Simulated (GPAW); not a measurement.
# Geometry or basis: what sets the conductance of a Pt chain with CO on top of one atom, part 2 of 3

Aim: the conductance of a Pt chain with CO on top of one atom after relaxation, and whether geometry, basis or functional moves it most.

GPAW 26.7.0; GPAW LCAO, PAW setups; relaxation of the junction within the symmetry of its start, lead ends held (the session's first sound run).

So far, transmission at the Fermi level (one spin): step 3 (double-zeta polarised basis) 2.84.

## Step 4: GPAW, szp: basis = "szp(dzp)"

Level of this step: GPAW LCAO, PAW setups; Landauer transmission from Green's functions with principal layers (ASE), zero bias (GPAW).

One radial function a shell plus polarisation makes the matrices smaller; the question is what that costs.

File run.py:

```python
import json
import numpy as np
from ase import Atoms
from ase.transport.calculators import TransportCalculator
from gpaw import GPAW, FermiDirac
from gpaw.lcao.tools import get_lcao_hamiltonian
from scipy.linalg import eigh

# The junction with lead layers at both ends, along the third cell vector
device = Atoms(
    ['Pt', 'Pt', 'Pt', 'Pt', 'Pt', 'Pt', 'Pt', 'Pt', 'Pt', 'C', 'O', 'Pt', 'Pt', 'Pt', 'Pt', 'Pt', 'Pt', 'Pt', 'Pt'],
    positions=[
        [4.50000, 4.50000, 1.20000],
        [4.50000, 4.50000, 3.60000],
        [4.50000, 4.50000, 6.00000],
        [4.50000, 4.50000, 8.40000],
        [4.50000, 4.50000, 10.80000],
        [4.50000, 4.50000, 13.20000],
        [4.50000, 4.50000, 15.60000],
        [4.49936, 4.50000, 17.94396],
        [4.43414, 4.50000, 20.40000],
        [6.24715, 4.50000, 20.40000],
        [7.41758, 4.50000, 20.40000],
        [4.49936, 4.50000, 22.85604],
        [4.50000, 4.50000, 25.20000],
        [4.50000, 4.50000, 27.60000],
        [4.50000, 4.50000, 30.00000],
        [4.50000, 4.50000, 32.40000],
        [4.50000, 4.50000, 34.80000],
        [4.50000, 4.50000, 37.20000],
        [4.50000, 4.50000, 39.60000]],
    cell=[[9.0, 0.0, 0.0], [0.0, 9.0, 0.0], [0.0, 0.0, 40.8]],
    pbc=True)

# One principal layer of the lead: the first 5 atoms of the device
lead = Atoms(
    ['Pt', 'Pt', 'Pt', 'Pt', 'Pt'],
    positions=[
        [4.50000, 4.50000, 1.20000],
        [4.50000, 4.50000, 3.60000],
        [4.50000, 4.50000, 6.00000],
        [4.50000, 4.50000, 8.40000],
        [4.50000, 4.50000, 10.80000]],
    cell=[[9.0, 0.0, 0.0], [0.0, 9.0, 0.0], [0.0, 0.0, 12.0]],
    pbc=True)

settings = dict(mode='lcao', basis='szp(dzp)', xc='PBE', h=0.18,
                occupations=FermiDirac(0.1), maxiter=250,
                mixer=dict(beta=0.1, nmaxold=8, weight=100.0),
                convergence=dict(density=0.0001))
energies = np.arange(-2, 2 + 1e-9, 0.025)
eta = 0.0001
n1, n2 = 1, 1
# k and -k transmit alike, so half of the mesh across the current serves
mesh = [(i, j) for i in range(n1) for j in range(n2) if (i, j) <= (-i % n1, -j % n2)]
weights = np.array([1 if (i, j) == (-i % n1, -j % n2) else 2 for i, j in mesh]) / (n1 * n2)


def ground_state(atoms, size, txt):
    atoms.calc = GPAW(kpts={'size': size, 'gamma': True}, symmetry={'tolerance': 1e-3}, txt=txt, **settings)
    atoms.get_potential_energy()
    return atoms.calc.get_fermi_level()


def blocks(atoms, fermi, points, nz, cells):
    """H - E_F S and S between cell 0 and the cells above it, at each point across the current."""
    kz = np.arange(nz) / nz
    calc = atoms.calc.fixed_density(kpts=[(*k, z) for k in points for z in kz], symmetry='off', txt=None)
    H, S = get_lcao_hamiltonian(calc)
    H = (H - fermi * S).reshape(len(H), len(points), nz, *S.shape[1:])
    S = S.reshape(H.shape[1:])
    phases = [np.exp(-2j * np.pi * kz * R) / nz for R in cells]
    return [(np.einsum('skzij,z->ksij', H, p), np.einsum('kzij,z->kij', S, p)) for p in phases]


def pair(a, b):
    return np.block([[a, b], [b.T.conj(), a]])


def count_channels(h, s, cells, nk=240):
    """Half the number of times that the lead's bands cross each energy, unfolded to its shortest repeat."""
    b = len(h) // cells
    bands = []
    for k in (np.arange(nk + 1) + 0.5) / nk:
        hk, sk = h[:b, :b].copy(), s[:b, :b].copy()
        for R in range(1, cells):
            phase, block = np.exp(2j * np.pi * k * R), slice(R * b, (R + 1) * b)
            hk += h[:b, block] * phase + (h[:b, block] * phase).T.conj()
            sk += s[:b, block] * phase + (s[:b, block] * phase).T.conj()
        w, u = eigh(sk)
        x = u[:, w > 1e-5] / w[w > 1e-5]**0.5  # drop near-dependent combinations
        bands.append(np.r_[eigh(x.T.conj() @ hk @ x, eigvals_only=True), [1e9] * (w <= 1e-5).sum()])
    below = np.array(bands)[:, :, None] < energies
    return (below[1:] != below[:-1]).sum((0, 1)) / 2


fermi_lead = ground_state(lead, (1, 1, 10), 'lead.txt')
fermi_device = ground_state(device, (1, 1, 2), 'device.txt')
T, channels, eigen, tail, misfit, shifts = [], [], [], 0.0, 0.0, []
for first in range(0, len(mesh), 307):
    points = [(i / n1, j / n2) for i, j in mesh[first:first + 307]]
    (H0k, S0k), (H1k, S1k), (H2k, _) = blocks(lead, fermi_lead, points, 5, range(3))
    [(Hk, Sk)] = blocks(device, fermi_device, points, 2, [0])
    tail = max(tail, abs(H2k).max())
    for H0, S0, H1, S1, H, S in zip(H0k, S0k, H1k, S1k, Hk, Sk):
        n = len(S0)
        # Shift the lead onto the potential of the device's first layer
        shift = ((H[:, 0, 0] - H0[:, 0, 0]) / S0[0, 0]).real.mean()
        shifts.append(shift)
        misfit = max(misfit, abs(H[:, :n, :n] - H0 - shift * S0).max())
        Tk, Ck, Ek = [], [], []
        for s in range(len(H)):
            t = s % len(H0)  # a lead without moments serves both spins
            h1, s1 = pair(H0[t] + shift * S0, H1[t] + shift * S1), pair(S0, S1)
            leads = dict(h1=h1, s1=s1, energies=energies, eta=eta, eta1=eta, eta2=eta)
            calc = TransportCalculator(h=H[s], s=S, eigenchannels=3, **leads)
            Tk.append(calc.get_transmission())
            Ek.append(np.sort(calc.eigenchannels_ne, axis=0)[::-1])
            Ck.append(count_channels(h1, s1, 10))
        T.append(Tk)
        channels.append(Ck)
        eigen.append(Ek)
T, channels = np.array(T), np.array(channels)
mean, open_channels = np.einsum('kse,k->se', T, weights), np.einsum('kse,k->se', channels, weights)

print(f'basis functions: device {len(S)}, principal layer {n}')
print(f'Fermi level: lead {fermi_lead:.4f} eV, device {fermi_device:.4f} eV; lead shifted by {np.mean(shifts):.4f} eV')
print(f'largest coupling past the next layer {tail:.2e} eV, largest misfit of the first layer {misfit:.3f} eV')
print('  E-E_F (eV)   ' + 'T (one spin)  channels')
for e, t, c in zip(energies, mean.T, open_channels.T):
    print(f'{e:10.3f}  ', *[f'{x:11.4e}' for x in t], *[f'{x:9.4f}' for x in c])

kT = 8.617333e-5 * 300
fine = np.linspace(energies[0], energies[-1], 4001)
both = np.exp(np.interp(fine, energies, np.log(np.maximum(mean.sum(0) * 2 / len(mean), 1e-30))))
fermi = lambda mu: 1 / (1 + np.exp(np.clip((fine - mu) / kT, -200, 200)))
slope = fermi(0) * (1 - fermi(0)) / kT
G = np.trapezoid(both * slope, fine) / 2
seebeck = -np.trapezoid(both * slope * fine, fine) / (2 * G * 300) * 1e6
print(f'conductance at 300 K: {G:.5g} G0 a cell; thermopower {seebeck:.4g} uV/K')
bias = [0.1, 0.2, 0.5, 1.0, 1.5, 2.0]
current = [38.74 * np.trapezoid(both * (fermi(V / 2) - fermi(-V / 2)), fine) for V in bias]
for V, I in zip(bias, current):
    print(f'current from the zero-bias T(E) at {V} V: {I:.5g} uA')
zero = abs(energies).argmin()
json.dump(dict(energies=energies.tolist(), T=mean.tolist(), channels=open_channels.tolist(), G=G, seebeck=seebeck,
               bias=bias, current=current, tail=tail, misfit=misfit, shift=np.mean(shifts), n_device=len(S), n_lead=n,
               fermi=[fermi_lead, fermi_device], energy=device.get_potential_energy(),
               moments=device.get_magnetic_moments().tolist(), mesh=mesh, weights=weights.tolist(),
               T_k=T[:, :, zero].tolist(), eigen=np.array(eigen[0]).tolist()), open('result.json', 'w'))
```

Launch:

```sh
OMP_NUM_THREADS=1 OPENBLAS_NUM_THREADS=1 python run.py
```

The log of the run:

```text
basis functions: device 273, principal layer 75
Fermi level: lead -4.6628 eV, device -4.5364 eV; lead shifted by -0.0011 eV
largest coupling past the next layer 8.13e-06 eV, largest misfit of the first layer 0.043 eV
  E-E_F (eV)   T (one spin)  [channel counts left out]
    -2.000    1.7464e+00
    -1.975    1.7522e+00
    -1.950    1.7578e+00
    -1.925    1.7633e+00
    -1.900    1.7686e+00
    -1.875    1.7739e+00
    -1.850    1.7790e+00
    -1.825    1.7840e+00
    -1.800    1.7889e+00
    -1.775    1.7938e+00
    -1.750    1.7985e+00
    -1.725    1.8032e+00
    -1.700    1.8078e+00
    -1.675    1.8124e+00
    -1.650    1.8170e+00
    -1.625    1.8218e+00
[...]
1.825    3.6835e-01
     1.850    3.5715e-01
     1.875    3.4477e-01
     1.900    3.3127e-01
     1.925    3.1675e-01
     1.950    3.0128e-01
     1.975    2.8497e-01
     2.000    2.6789e-01
conductance at 300 K: 2.7793 G0 a cell; thermopower 0.4421 uV/K
current from the zero-bias T(E) at 0.1 V: 21.513 uA
current from the zero-bias T(E) at 0.2 V: 42.902 uA
current from the zero-bias T(E) at 0.5 V: 105.42 uA
current from the zero-bias T(E) at 1.0 V: 204.71 uA
current from the zero-bias T(E) at 1.5 V: 281.94 uA
current from the zero-bias T(E) at 2.0 V: 341.81 uA
```

Elapsed: 2.6 min, on 1 thread of Arm Neoverse V2, shared host; peak memory 2.2 GiB.

This step gave:

```yaml
conductance: 2.779 G₀
largest_coupling_past_the_next_principal_layer: 8.13e-6 eV
largest_misfit_of_the_first_principal_layer: 0.04323 eV
shift_that_aligns_the_lead: -0.001073 eV
basis_functions_of_the_junction: 273
basis_functions_of_a_principal_layer: 75
transmission_at_the_fermi_level_one_spin: 2.787
```

One spin. Table of transmission, zone mean by energy, zero at the Fermi level:

energy (eV), transmission, zone mean and a bar:
```
   -2.000       1.75 #################
   -1.900       1.77 #################
   -1.800       1.79 #################
   -1.700       1.81 #################
   -1.600       1.83 #################
   -1.500       1.85 ##################
   -1.450       2.49 ########################
   -1.400       2.06 ####################
   -1.300       2.04 ####################
   -1.200       2.10 ####################
   -1.100       2.14 ####################
   -1.000       2.20 #####################
   -0.900       2.27 ######################
   -0.800       2.33 ######################
   -0.700       2.39 #######################
   -0.600       2.46 ########################
   -0.500       2.58 #########################
   -0.400       3.01 #############################
   -0.375       3.14 ##############################
   -0.300       2.70 ##########################
   -0.200       2.72 ##########################
   -0.100       2.77 ##########################
    0.000       2.79 ###########################
    0.100       2.74 ##########################
    0.200       2.62 #########################
    0.300       2.46 #######################
    0.400       2.29 ######################
    0.500       2.11 ####################
    0.600       1.79 #################
    0.700       0.95 #########
    0.800       0.90 #########
    0.900       0.81 ########
    1.000       0.62 ######
    1.100       0.26 ##
    1.200       0.00 
    1.300       0.10 #
    1.400       0.26 ##
    1.500       0.36 ###
    1.600       0.40 ####
    1.650       0.41 ####
    1.700       0.40 ####
    1.800       0.38 ####
    1.900       0.33 ###
    2.000       0.27 ###
```

Not self-consistent under bias; the bias window is split evenly. The current through one cell, from the zero-bias transmission by bias:

| bias (V) | current through one cell, from the zero-bias transmission (μA) |
| --- | --- |
| 0.100 | 21.5 |
| 0.200 | 42.9 |
| 0.500 | 105 |
| 1.000 | 205 |
| 1.500 | 282 |
| 2.000 | 342 |

Table of transmission of the three most open eigenchannels by energy, zero at the Fermi level:

| energy (eV) | channel 1 | channel 2 | channel 3 |
| --- | --- | --- | --- |
| -2.000 | 0.873 | 0.568 | 0.305 |
| -1.900 | 0.867 | 0.570 | 0.331 |
| -1.800 | 0.862 | 0.574 | 0.354 |
| -1.700 | 0.855 | 0.577 | 0.376 |
| -1.600 | 0.847 | 0.580 | 0.399 |
| -1.500 | 0.839 | 0.584 | 0.428 |
| -1.400 | 0.928 | 0.590 | 0.432 |
| -1.300 | 0.917 | 0.599 | 0.454 |
| -1.200 | 0.922 | 0.614 | 0.478 |
| -1.100 | 0.926 | 0.631 | 0.506 |
| -1.000 | 0.930 | 0.650 | 0.536 |
| -0.900 | 0.933 | 0.672 | 0.566 |
| -0.800 | 0.935 | 0.694 | 0.595 |
| -0.700 | 0.936 | 0.717 | 0.625 |
| -0.600 | 0.939 | 0.740 | 0.654 |
| -0.500 | 0.944 | 0.767 | 0.683 |
| -0.400 | 0.948 | 0.801 | 0.712 |
| -0.300 | 0.941 | 0.827 | 0.745 |
| -0.200 | 0.953 | 0.851 | 0.760 |
| -0.100 | 0.962 | 0.874 | 0.769 |
| 0.000 | 0.969 | 0.889 | 0.765 |
| 0.100 | 0.969 | 0.892 | 0.746 |
| 0.200 | 0.962 | 0.881 | 0.709 |
| 0.300 | 0.952 | 0.854 | 0.652 |
| 0.400 | 0.906 | 0.808 | 0.578 |
| 0.500 | 0.903 | 0.733 | 0.477 |
| 0.600 | 0.919 | 0.563 | 0.308 |
| 0.700 | 0.947 | 4.0e-7 | 3.6e-8 |
| 0.800 | 0.901 | 4.1e-7 | 4.4e-11 |
| 0.900 | 0.812 | 4.1e-7 | 2.4e-12 |
| 1.000 | 0.618 | 4.1e-7 | 0 |
| 1.100 | 0.260 | 4.1e-7 | 0 |
| 1.200 | 0.00358 | 4.2e-7 | 2.8e-12 |
| 1.300 | 0.0989 | 4.2e-7 | 0 |
| 1.400 | 0.261 | 4.2e-7 | 0 |
| 1.500 | 0.359 | 4.2e-7 | 0 |
| 1.600 | 0.401 | 4.3e-7 | 0 |
| 1.700 | 0.404 | 4.3e-7 | 0 |
| 1.800 | 0.378 | 4.3e-7 | 0 |
| 1.900 | 0.331 | 4.3e-7 | 0 |
| 2.000 | 0.268 | 4.4e-7 | 0 |

The conductance, 2.78 G₀, lies 1.9 % below that of the dzp run.

## Step 5: GPAW, sz: basis = "sz(dzp)"

One function for each valence shell of the setup, as for a first survey of a large system.

run.py, as its differences from that of step 4:

```diff
@@ -46,3 +46,3 @@
 
-settings = dict(mode='lcao', basis='szp(dzp)', xc='PBE', h=0.18,
+settings = dict(mode='lcao', basis='sz(dzp)', xc='PBE', h=0.18,
                 occupations=FermiDirac(0.1), maxiter=250,
```

The log of the run:

```text
basis functions: device 212, principal layer 60
Fermi level: lead -4.6766 eV, device -4.5690 eV; lead shifted by 0.0000 eV
largest coupling past the next layer 8.11e-06 eV, largest misfit of the first layer 0.015 eV
  E-E_F (eV)   T (one spin)  channels
    -2.000    1.7258e+00    3.0000
    -1.975    1.7307e+00    3.0000
    -1.950    1.7354e+00    3.0000
[...]
1.975    2.1103e-03    1.0000
     2.000    1.3136e-04    1.0000
conductance at 300 K: 2.7408 G0 a cell; thermopower 0.6979 uV/K
current from the zero-bias T(E) at 0.1 V: 21.211 uA
current from the zero-bias T(E) at 0.2 V: 42.281 uA
current from the zero-bias T(E) at 0.5 V: 103.68 uA
current from the zero-bias T(E) at 1.0 V: 200.77 uA
current from the zero-bias T(E) at 1.5 V: 273.93 uA
current from the zero-bias T(E) at 2.0 V: 330.34 uA
```

Wall time 2.1 min (1 thread); peak memory 2.2 GiB.

This step gave:

* conductance: 2.741 G₀
* largest coupling past the next principal layer: 8.11e-6 eV
* largest misfit of the first principal layer: 0.01485 eV
* shift that aligns the lead: 3.73e-5 eV
* basis functions of the junction: 212
* basis functions of a principal layer: 60
* transmission at the Fermi level (one spin): 2.750
* open channels of the lead at the Fermi level (one spin): 4

The conductance, 2.74 G₀, lies 3.2 % below that of the dzp run.

## Step 6: LDA in the dzp basis: xc = "LDA"

Back in the dzp basis, the functional changes from PBE to LDA, to set the spread between functionals beside that between bases.

run.py, as its differences from that of step 5:

```diff
@@ -46,3 +46,3 @@
 
-settings = dict(mode='lcao', basis='sz(dzp)', xc='PBE', h=0.18,
+settings = dict(mode='lcao', basis='dzp', xc='LDA', h=0.18,
                 occupations=FermiDirac(0.1), maxiter=250,
```

The log of the run:

```text
basis functions: device 485, principal layer 135
Fermi level: lead -4.8570 eV, device -4.7052 eV; lead shifted by -0.0024 eV
largest coupling past the next layer 8.32e-06 eV, largest misfit of the first layer 0.039 eV
  E-E_F (eV)   T (one spin)  [channel counts left out]
    -2.000    1.9399e+00
    -1.975    1.9493e+00
    -1.950    1.9566e+00
[...]
1.975    5.7512e-01
     2.000    5.6576e-01
conductance at 300 K: 2.8647 G0 a cell; thermopower 0.4476 uV/K
current from the zero-bias T(E) at 0.1 V: 22.179 uA
current from the zero-bias T(E) at 0.2 V: 44.257 uA
current from the zero-bias T(E) at 0.5 V: 109.26 uA
current from the zero-bias T(E) at 1.0 V: 213.19 uA
current from the zero-bias T(E) at 1.5 V: 299.55 uA
current from the zero-bias T(E) at 2.0 V: 365.39 uA
```

Elapsed: 4.1 min, on 1 thread; peak memory 2.4 GiB.

This step gave:

```yaml
conductance: 2.865 G₀
largest_coupling_past_the_next_principal_layer: 8.32e-6 eV
largest_misfit_of_the_first_principal_layer: 0.03866 eV
shift_that_aligns_the_lead: -0.002432 eV
basis_functions_of_the_junction: 485
basis_functions_of_a_principal_layer: 135
transmission_at_the_fermi_level_one_spin: 2.871
```

The conductance, 2.86 G₀, lies 1.1 % above that of the dzp run.

## Step 7: Without the relaxation: geometry = "as built"

The dzp basis with PBE on the structure as first built shows what the relaxation was worth.

run.py, as its differences from that of step 6:

```diff
@@ -19,7 +19,7 @@
         [4.50000, 4.50000, 15.60000],
-        [4.49936, 4.50000, 17.94396],
-        [4.43414, 4.50000, 20.40000],
-        [6.24715, 4.50000, 20.40000],
-        [7.41758, 4.50000, 20.40000],
-        [4.49936, 4.50000, 22.85604],
+        [4.50000, 4.50000, 18.00000],
+        [4.50000, 4.50000, 20.40000],
+        [6.21570, 4.50000, 20.40000],
+        [7.37570, 4.50000, 20.40000],
+        [4.50000, 4.50000, 22.80000],
         [4.50000, 4.50000, 25.20000],
@@ -46,3 +46,3 @@
 
-settings = dict(mode='lcao', basis='dzp', xc='LDA', h=0.18,
+settings = dict(mode='lcao', basis='dzp', xc='PBE', h=0.18,
                 occupations=FermiDirac(0.1), maxiter=250,
```

The log of the run:

```text
basis functions: device 485, principal layer 135
Fermi level: lead -4.5365 eV, device -4.3965 eV; lead shifted by -0.0011 eV
largest coupling past the next layer 8.09e-06 eV, largest misfit of the first layer 0.038 eV
  E-E_F (eV)   T (one spin)  [channel counts left out]
    -2.000    2.3114e+00
    -1.975    2.3235e+00
    -1.950    2.3352e+00
[...]
1.975    5.5746e-01
     2.000    5.5826e-01
conductance at 300 K: 2.8878 G0 a cell; thermopower 1.197 uV/K
current from the zero-bias T(E) at 0.1 V: 22.361 uA
current from the zero-bias T(E) at 0.2 V: 44.65 uA
current from the zero-bias T(E) at 0.5 V: 110.67 uA
current from the zero-bias T(E) at 1.0 V: 218.82 uA
current from the zero-bias T(E) at 1.5 V: 310.76 uA
current from the zero-bias T(E) at 2.0 V: 384.72 uA
```

Elapsed: 4.5 min, on 1 thread; peak memory 2.4 GiB.

This step gave:

```yaml
conductance: 2.888 G₀
largest_coupling_past_the_next_principal_layer: 8.09e-6 eV
largest_misfit_of_the_first_principal_layer: 0.03759 eV
shift_that_aligns_the_lead: -0.001080 eV
transmission_at_the_fermi_level_one_spin: 2.893
```

One spin. Table of transmission, zone mean by energy, zero at the Fermi level:

| energy (eV) | transmission, zone mean |
| --- | --- |
| -2.000 | 2.31 |
| -1.800 | 2.40 |
| -1.600 | 2.47 |
| -1.550 | 3.05 |
| -1.400 | 2.56 |
| -1.200 | 2.66 |
| -1.000 | 2.75 |
| -0.800 | 2.84 |
| -0.600 | 2.90 |
| -0.400 | 3.11 |
| -0.350 | 3.29 |
| -0.200 | 2.93 |
| 0.000 | 2.89 |
| 0.200 | 2.72 |
| 0.400 | 2.49 |
| 0.600 | 2.09 |
| 0.800 | 0.999 |
| 1.000 | 0.997 |
| 1.200 | 0.966 |
| 1.400 | 0.521 |
| 1.600 | 0.184 |
| 1.800 | 0.502 |
| 2.000 | 0.558 |

The conductance, 2.89 G₀, lies 2.0 % above that of the dzp run.

## Step 8: The ladder

Times are for 1 thread of Arm Neoverse V2, shared host. Results by setting:

| no. | run | conductance (G₀) | time | memory (GiB) |
| --- | --- | --- | --- | --- |
| 1 | dzp | 2.832 | 4.3 min | 2.3 |
| 2 | szp | 2.779 | 2.6 min | 2.2 |
| 3 | sz | 2.741 | 2.1 min | 2.2 |
| 4 | dzp LDA | 2.865 | 4.1 min | 2.4 |
| 5 | asbuilt | 2.888 | 4.5 min | 2.4 |

## Step 9: Comparison

The curves are compared point by point over the common energies.

This step: comparison of transmission and cost over codes, levels and geometry (GPAW 26.7.0).

Ladder, by row:

| step | code | T at the Fermi level (sum over the listed spins) | conductance (G0) | r.m.s. T(E) from the first | wall time (s) | peak memory (GiB) | threads |
| --- | --- | --- | --- | --- | --- | --- | --- |
| dzp | GPAW | 2.839 | 2.832 | 0 | 259.9 | 2.34 | 1 |
| szp | GPAW | 2.787 | 2.779 | 0.2037 | 153.7 | 2.24 | 1 |
| sz | GPAW | 2.75 | 2.741 | 0.3058 | 127.8 | 2.17 | 1 |
| dzp-LDA | GPAW | 2.871 | 2.865 | 0.04329 | 244.8 | 2.35 | 1 |
| asbuilt | GPAW | 2.893 | 2.888 | 0.3389 | 271.3 | 2.35 | 1 |

Transmission, zone mean, sum over the listed spins against energy, zero at the Fermi level:

| energy (eV) | dzp | szp | sz | dzp-LDA | asbuilt |
| --- | --- | --- | --- | --- | --- |
| -2.000 | 1.92 | 1.75 | 1.73 | 1.94 | 2.31 |
| -1.800 | 1.95 | 1.79 | 1.76 | 1.99 | 2.40 |
| -1.600 | 1.99 | 1.83 | 1.79 | 2.03 | 2.47 |
| -1.575 | 2.75 | 1.83 | 1.80 | 2.86 | 2.48 |
| -1.400 | 2.16 | 2.06 | 1.99 | 2.22 | 2.56 |
| -1.200 | 2.27 | 2.10 | 2.05 | 2.36 | 2.66 |
| -1.000 | 2.35 | 2.20 | 2.15 | 2.40 | 2.75 |
| -0.800 | 2.46 | 2.33 | 2.27 | 2.50 | 2.84 |
| -0.600 | 2.58 | 2.46 | 2.40 | 2.61 | 2.90 |
| -0.400 | 2.95 | 3.01 | 2.91 | 2.90 | 3.11 |
| -0.375 | 3.00 | 3.14 | 3.13 | 2.98 | 3.20 |
| -0.350 | 2.92 | 2.96 | 3.13 | 3.03 | 3.29 |
| -0.200 | 2.79 | 2.72 | 2.68 | 2.82 | 2.93 |
| 0.000 | 2.84 | 2.79 | 2.75 | 2.87 | 2.89 |
| 0.200 | 2.69 | 2.62 | 2.55 | 2.73 | 2.72 |
| 0.400 | 2.44 | 2.29 | 2.20 | 2.47 | 2.49 |
| 0.600 | 2.09 | 1.79 | 1.59 | 2.11 | 2.09 |
| 0.800 | 0.960 | 0.901 | 0.829 | 0.966 | 0.999 |
| 1.000 | 0.835 | 0.618 | 0.398 | 0.842 | 0.997 |
| 1.200 | 0.116 | 0.00358 | 0.00794 | 0.0897 | 0.966 |
| 1.400 | 0.338 | 0.261 | 0.178 | 0.373 | 0.521 |
| 1.600 | 0.577 | 0.401 | 0.179 | 0.593 | 0.184 |
| 1.800 | 0.609 | 0.378 | 0.0706 | 0.617 | 0.502 |
| 2.000 | 0.562 | 0.268 | 1.3e-4 | 0.566 | 0.558 |

[end of part 2 of 3]

[Logs are printed without paths, hosts, clocks, repeated set-up lines and the standing remarks that a program may print on its own settings, such as how far it seeks lower states.]

[Hosts, paths, dates, database ids (printed as entryN), source tags and the programs' standing remarks are cut or masked in the printed files.]
